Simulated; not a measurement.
# Barriers and T(E) in Si/CaF2/CoSi2

Is Si/CaF2/CoSi2 a contact for electrons or for holes? The semiconductor is Si diamond(111), undoped, with its far face capped by hydrogen, and the metal is CoSi2 fluorite(111), with CaF2 fluorite(111) between them (whole trilayers). After relaxation the nearest pair at the metal is Si–F at 3.82 Å, at a slant, too long for a bond. The common net has a side of 3.882 Å, which strains the semiconductor by +0.4 %, the layer between by -0.4 % and the metal by +2.4 %, against typed lattice constants near PBE's. The first steps treat the bulk crystals alone.

Calculated with an electronic-structure code; PBE DFT, plane waves, PAW files, in the first sound run; inputs show where later runs differ.

### 1. The starting structure

It takes space group R-3m (No. 166, trigonal). Conventional cell: a = 3.882 Å, b = 3.882 Å, c = 9.450 Å, α = 90.00°, β = 90.00°, γ = 120.00°. Nearest to Si lie 4 Si at 2.36 to 2.38 Å.

### 2. The strained electrode, 6 atoms, electrode Si diamond(111)

The electrode is held to the junction's net and relaxed along the normal; its spacing is used for the ideal lead layers.

input.yaml reads:

```yaml
crystal:
  lattice:
    - [3.882, 0.0, 0.0]
    - [-1.941, 3.3619106175, 0.0]
    - [0.0, 0.0, 9.4500970325]
  atoms:
    - { symbol: Si, position: [0.0, 0.0, 0.0] }
    - { symbol: Si, position: [0.0, 0.0, 0.25] }
    - { symbol: Si, position: [0.3333333333, 0.6666666667, 0.3333333333] }
    - { symbol: Si, position: [0.3333333333, 0.6666666667, 0.5833333333] }
    - { symbol: Si, position: [0.6666666667, 0.3333333333, 0.6666666667] }
    - { symbol: Si, position: [0.6666666667, 0.3333333333, 0.9166666667] }
kpoints:
  mp_grid: { grid: [12, 12, 3] }
scf:
  occupations: { method: fermi_dirac, width: 0.1 }
  max_iter: 150
hamiltonian:
  xc: pbe
relax:
  f_tol: 0.01
  max_steps: 40
  cell: { fix: [a, b, angles] }
```

Command:

```bash
$ dft run input.yaml --threads 8 --pin off --max-ram 24576MiB --backend cpu --events-out ev --progress --plain --runs-dir out
```

Numbers of over 12 decimals in the logs are rounded to 6 here.

The program printed:

```text
Engine: dft, aarch64-unknown-linux-gnu
Pseudopotentials: kind: paw
Pseudopotential: Si, paw, valence charge 4, recommended cutoff 420 eV (normal), Si.paw
Functional definition: PBE
  parameter kappa = 0.804
  parameter beta = 0.066725
  exchange = pbe_x(kappa = kappa, mu = beta*pi^2/3)
  correlation = pbe_c(beta = beta)
Crystal: 6 atoms, lattice volume = 123.333 Å³
Basis set: ecut = 420 eV, 2467 PW (Γ), exchange–correlation on 54×54×128 points (8 copies of the dense FFT grid, shifted against one another)
Bands: 18, of which v1, the nominal top of the filled ones, is band 12 counted from 1 (11 counted from 0)
Symmetry: 36 space group operations
Space group: R-3m (ITA 166), of the structure as read, at distance tolerance 5.0e-5 Å
k-points: 50 of 432
Non-local potential: Si, projectors of the file, l = 0: 2, l = 1: 2, l = 2: 2
PAW form: soft (Blöchl's): semilocal exchange-correlation on the pseudo side does not see the compensation charge
PAW one-centre angular grid: Si, 110 points (default); XC on 64 Gauss nodes
Initial density: superposition of atomic densities (neutral atoms: chi_scale 0, normalization atom), corrected by the library's trained network
Initial wavefunctions: pseudopotential atomic-orbital guess
Functional: x = pbe(κ = 0.804, μ = 0.219515), c = pbe(β = 0.066725)
SCF iter   1: F=—  HF=-3814.857479 eV  |F-HF|=—  |Δ(HF+E_count)|=         —  Δρ=1.33e-3  dr2=1.50e-3  ethr=1.77e-3  ⟨swp⟩=6.6  Hψ=5621  notcnv=0
preconditioner: auto → Resta (q_TF=auto, 2.077 Å⁻¹)  ε∞=5.4  [insulator: Δε(μ)=0.725 eV  Ē_g=7.813 eV  σ=0.100 eV  W_gap=0.94  n_scr=24 (ndim 8)  ℏωp=16.4 eV  f_vac=0.000  D(μ)=0.04/eV (n_scr^D=0)  ε∞_Penn≈5.4]
SCF iter   2: F=—  HF=-3814.858388 eV  |F-HF|=—  |Δ(HF+E_count)|=   9.09e-4  Δρ=7.17e-4  dr2=4.62e-4  ethr=6.25e-6  ⟨swp⟩=2.2  Hψ=1805  notcnv=0
SCF iter   3: F=—  HF=-3814.858536 eV  |F-HF|=—  |Δ(HF+E_count)|=   1.48e-4  Δρ=8.31e-5  dr2=1.19e-5  ethr=1.93e-6  ⟨swp⟩=2.0  Hψ=1500  notcnv=0
SCF iter   4: F=—  HF=-3814.858549 eV  |F-HF|=—  |Δ(HF+E_count)|=   1.28e-5  Δρ=2.21e-5  dr2=8.99e-7  ethr=4.98e-8  ⟨swp⟩=2.0  Hψ=1500  notcnv=0
iter 5 did not close the SCF: its close was put off for the readings that it lacked (scf_convergence_deferred on its scf_iter line)
SCF iter   5: F=-3814.858550 eV  HF=-3814.858550 eV  |F-HF|=2.78e-8  |Δ(HF+E_count)|=   1.08e-6  Δρ=5.17e-6  dr2=1.83e-8  ethr=3.75e-9  ⟨swp⟩=2.0  Hψ=1499  notcnv=0
SCF iter   6: F=-3814.858550 eV  HF=-3814.858550 eV  |F-HF|=1.21e-10  |Δ(HF+E_count)|=   3.26e-8  Δρ=1.66e-6  dr2=2.29e-9  ethr=7.61e-11  ⟨swp⟩=2.1  Hψ=2995  notcnv=0
SCF 1 converged in 6 iterations: F = -3814.858550 eV  dr2 = 2.29e-9
  greatest PAW one-centre occupation: 0.633 electrons in one spin orbital (limit 2), on the Si atom at site 5 (counted from 0), in its partial waves of l = 0
relax step   1: F+E_penalty+E_count = -3814.85855036 eV  Δ(F+E_penalty+E_count) = +0.000e0 eV  max|allowed force component| = 6.542e-2 eV/Å  Δτ_max = 0.0000 Å  P = -0.405 GPa  Ω = 123.333 Å³  fix = [a, b, alpha, beta, gamma]  reactions: a -0.806, b -0.806 GPa  (6 SCF iters, dr2 threshold 1.00e-7 eV, accepted)
Crystal: 6 atoms, lattice volume = 123.390 Å³
Initial density: handed on by an earlier stage of this run
Initial wavefunctions: those handed on with the density
iter 1 solved again at ethr=6.05e-8 eV; its pass at ethr=3.10e-3 eV (dr2=1.45e-5 eV) is discarded
SCF iter   1: F=—  HF=-3814.859054 eV  |F-HF|=—  |Δ(HF+E_count)|=         —  Δρ=1.48e-4  dr2=2.08e-5  ethr=6.05e-8  ⟨swp⟩=2.7  Hψ=5813  notcnv=0
preconditioner: auto → Resta (q_TF=auto, 2.077 Å⁻¹)  ε∞=5.4  [insulator: Δε(μ)=0.707 eV  Ē_g=7.813 eV  σ=0.100 eV  W_gap=0.93  n_scr=24 (ndim 8)  ℏωp=16.4 eV  f_vac=0.000  D(μ)=0.04/eV (n_scr^D=0)  ε∞_Penn≈5.4]
SCF iter   2: F=—  HF=-3814.859057 eV  |F-HF|=—  |Δ(HF+E_count)|=   3.42e-6  Δρ=8.18e-5  dr2=6.17e-6  ethr=6.05e-8  ⟨swp⟩=1.2  Hψ=972  notcnv=0
SCF iter   3: F=-3814.859056 eV  HF=-3814.859056 eV  |F-HF|=2.40e-8  |Δ(HF+E_count)|=   8.33e-7  Δρ=5.87e-6  dr2=4.95e-8  ethr=1.65e-9  ⟨swp⟩=3.0  Hψ=3635  notcnv=0
SCF 2 converged in 3 iterations: F = -3814.859056 eV  dr2 = 4.95e-8
relax step   2: F+E_penalty+E_count = -3814.85905631 eV  Δ(F+E_penalty+E_count) = -5.060e-4 eV  max|allowed force component| = 1.589e-2 eV/Å  Δτ_max = 0.0017 Å  P = -0.449 GPa  Ω = 123.390 Å³  energy of the carried Pulay correction = -7.619e-6 eV  fix = [a, b, alpha, beta, gamma]  reactions: a -0.748, b -0.748 GPa  (3 SCF iters, dr2 threshold 3.97e-7 eV, accepted)
Crystal: 6 atoms, lattice volume = 123.468 Å³
iter 1 solved again at ethr=2.62e-8 eV; its pass at ethr=3.10e-3 eV (dr2=6.29e-6 eV) is discarded
SCF iter   1: F=—  HF=-3814.859091 eV  |F-HF|=—  |Δ(HF+E_count)|=         —  Δρ=7.87e-5  dr2=9.12e-6  ethr=2.62e-8  ⟨swp⟩=2.6  Hψ=5839  notcnv=0
preconditioner: auto → Resta (q_TF=auto, 2.077 Å⁻¹)  ε∞=5.4  [insulator: Δε(μ)=0.707 eV  Ē_g=7.810 eV  σ=0.100 eV  W_gap=0.93  n_scr=24 (ndim 8)  ℏωp=16.4 eV  f_vac=0.000  D(μ)=0.04/eV (n_scr^D=0)  ε∞_Penn≈5.4]
SCF iter   2: F=—  HF=-3814.859096 eV  |F-HF|=—  |Δ(HF+E_count)|=   4.50e-6  Δρ=4.23e-5  dr2=2.67e-6  ethr=2.62e-8  ⟨swp⟩=2.0  Hψ=1428  notcnv=0
SCF iter   3: F=-3814.859095 eV  HF=-3814.859095 eV  |F-HF|=2.41e-8  |Δ(HF+E_count)|=   6.65e-7  Δρ=4.02e-6  dr2=3.22e-8  ethr=2.37e-10  ⟨swp⟩=3.6  Hψ=3885  notcnv=0
SCF 3 converged in 3 iterations: F = -3814.859095 eV  dr2 = 3.22e-8
relax step   3: F+E_penalty+E_count = -3814.85909507 eV  Δ(F+E_penalty+E_count) = -3.877e-5 eV  max|allowed force component| = 8.318e-4 eV/Å  Δτ_max = 0.0003 Å  P = -0.505 GPa  Ω = 123.468 Å³  energy of the carried Pulay correction = -1.813e-5 eV  fix = [a, b, alpha, beta, gamma]  reactions: a -0.750, b -0.750 GPa  (3 SCF iters, dr2 threshold 5.69e-8 eV, accepted)
Initial wavefunctions: pseudopotential atomic-orbital guess (no wavefunctions were taken with the density)
iter 1 solved again at ethr=5.40e-8 eV; its pass at ethr=3.10e-3 eV (dr2=1.30e-5 eV) is discarded
SCF iter   1: F=—  HF=-3814.859106 eV  |F-HF|=—  |Δ(HF+E_count)|=         —  Δρ=4.37e-6  dr2=3.67e-8  ethr=5.40e-8  ⟨swp⟩=3.2  Hψ=8272  notcnv=0
preconditioner: auto → Resta (q_TF=auto, 2.077 Å⁻¹)  ε∞=5.4  [insulator: Δε(μ)=0.708 eV  Ē_g=7.810 eV  σ=0.100 eV  W_gap=0.93  n_scr=24 (ndim 8)  ℏωp=16.4 eV  f_vac=0.000  D(μ)=0.04/eV (n_scr^D=0)  ε∞_Penn≈5.4]
SCF iter   2: F=—  HF=-3814.859113 eV  |F-HF|=—  |Δ(HF+E_count)|=   6.42e-6  Δρ=2.73e-6  dr2=1.38e-8  ethr=1.53e-10  ⟨swp⟩=2.1  Hψ=1505  notcnv=0
SCF iter   3: F=—  HF=-3814.859113 eV  |F-HF|=—  |Δ(HF+E_count)|=   1.62e-8  Δρ=7.11e-7  dr2=8.50e-10  ethr=5.77e-11  ⟨swp⟩=2.0  Hψ=1456  notcnv=0
SCF iter   4: F=-3814.859113 eV  HF=-3814.859113 eV  |F-HF|=3.87e-11  |Δ(HF+E_count)|=  8.61e-10  Δρ=2.76e-7  dr2=5.95e-11  ethr=1.00e-12  ⟨swp⟩=3.1  Hψ=3778  notcnv=0
SCF 4 converged in 4 iterations: F = -3814.859113 eV  dr2 = 5.95e-11
relax step   4: F+E_penalty+E_count = -3814.85911290 eV  Δ(F+E_penalty+E_count) = -1.783e-5 eV  max|allowed force component| = 8.434e-4 eV/Å  Δτ_max = 0.0000 Å  P = -0.505 GPa  Ω = 123.468 Å³  fix = [a, b, alpha, beta, gamma]  reactions: a -0.749, b -0.749 GPa  stress off target by 1.50e-2 GPa on what of the cell is left free  SCF on the basis re-selected at this cell (its energy is not comparable with the rows above)  (4 SCF iters)
basis re-selected at this cell: Δ(F+E_penalty+E_count) = -1.783e-5 eV, ΔP = +0.000 GPa vs the last step (what re-selecting the basis moved, of the pressure what is left beyond the Pulay correction that the steps carried, after the strain that the cell walked since its last selection, with what the two solves' SCF thresholds leave and, on support functions, any second-order correction that the steps lacked; it is no m [...]
SCF converged after 4 iterations
Free energy (F): -3814.859113 eV
Harris-Foulkes:  -3814.859113 eV  (|F-HF|=3.87e-11)
Internal energy: -3814.856924 eV  (E = F + TS)
E sigma→0 (E₀):  -3814.858018 eV
Entropy (-TS):   -0.002189 eV (-0.365 meV/atom)
Fermi energy:    6.268376 eV
--- Per-component energies (eV) ---
  E_band       = 23.011041
  E_kinetic    = 239.839271
  E_local      = -169.479470  (includes V_loc(G=0)·N_el)
  E_nonlocal   = 155.037469
  E_hartree    = 45.726130
  E_xc         = -330.114434
  E_vxc        = -279.128103  (∫ρ·V_xc dr)
  E_paw        = -3076.517531  (= ΣΔE_a)
  E_vpaw       = -14.710486  (= ΣTr[D̂ρ^β])
  E_aug_tail   = 0.000038  (compensation charges beyond the density's cutoff)
  E_ewald      = -679.348397
  E_smearing   = -0.002189  (= −TS)
  E_closure    = 0.000000  (closes the sum)
  Σ components = -3814.859113   (vs F -3814.859113, Δ=0.00e0)
--- Forces (eV/Å), atoms counted from 1 ---
  atom   1  Si    -0.00000000     0.00000000    -0.00084341
  atom   2  Si     0.00000000    -0.00000000     0.00084341
  atom   3  Si    -0.00000000     0.00000000    -0.00084341
  atom   4  Si     0.00000000    -0.00000000     0.00084341
  atom   5  Si    -0.00000000     0.00000000    -0.00084341
  atom   6  Si     0.00000000    -0.00000000     0.00084341
  max |Σ_I F_I| component: 2.47e-17 eV/Å
--- Stress (GPa, compression-positive) ---
       -0.749475      -0.000000      -0.000000
       -0.000000      -0.749475      -0.000000
       -0.000000      -0.000000      -0.014993
  P = ⅓ Tr σ = -0.5046 GPa (-5.046 kbar)
--- Relaxed structure (3 steps of the walk, 3 accepted, 1 SCFs on fresh bases) ---
  F+E_penalty+E_count = -3814.85911290 eV   max|allowed force component| = 8.434e-4 eV/Å   (the final SCF, on the basis selected at the relaxed cell)
  cell:  # Å, volume = 123.4684 Å³
    - [3.882000, 0, 0]
    - [-1.941000, 3.361911, 0]
    - [0, 0, 9.460500]
  atoms:
    - { symbol: Si, position: [0, 0, -0.000214324] }
    - { symbol: Si, position: [0, 0, 0.250214] }
    - { symbol: Si, position: [0.333333, 0.666667, 0.333119] }
    - { symbol: Si, position: [0.333333, 0.666667, 0.583548] }
    - { symbol: Si, position: [0.666667, 0.333333, 0.666452] }
    - { symbol: Si, position: [0.666667, 0.333333, 0.916881] }
```

The job ended after 3 s (8 threads of Arm Neoverse V2, shared host; peak memory 0.52 GiB).

Relaxation path:

```tsv
step	energy less that of the first step (eV)	largest force component (eV/Å)	pressure (GPa)	volume (Å³)
1	0.0000	0.0654	-0.40	123.33
2	-0.0005	0.0159	-0.45	123.39
3	-0.0005	0.0008	-0.51	123.47
4*	-0.0006	0.0008	-0.50	123.47
```

Relaxation steps marked * repeat the geometry before them on a plane-wave basis chosen anew for their cell, so energy and pressure can jump there.

Forces are held to the 36 operations that the run works with; a distortion that breaks them can't arise in this run.

```tsv
conventional cell, symmetrised	before	after	change
a (Å)	3.882	3.882	+0.0 %
b (Å)	3.882	3.882	+0.0 %
c (Å)	9.450	9.461	+0.1 %
volume (Å³/atom)	20.56	20.58	+0.1 %
```

Final coordinates:

```xyz
6
Lattice="3.8820 0.0000 0.0000 -1.9410 3.3619 0.0000 0.0000 0.0000 9.4605" Properties=species:S:1:pos:R:3 pbc="T T T"
Si    0.0000    0.0000   -0.0020
Si    0.0000    0.0000    2.3672
Si    0.0000    2.2413    3.1515
Si    0.0000    2.2413    5.5207
Si    1.9410    1.1206    6.3050
Si    1.9410    1.1206    8.6742
```

Numbers from this step:

- free energy: -3814.8591 eV
- Fermi energy: 6.268 eV
- pressure: -0.5046 GPa

(Continued in part 2 of 6.)

[Logs are printed without paths, hosts, clocks, repeated set-up lines and the standing remarks that a program may print on its own settings, such as how far it seeks lower states.]

[Hosts, paths, dates, database ids (printed as entryN), source tags and the programs' standing remarks are cut or masked in the printed files.]
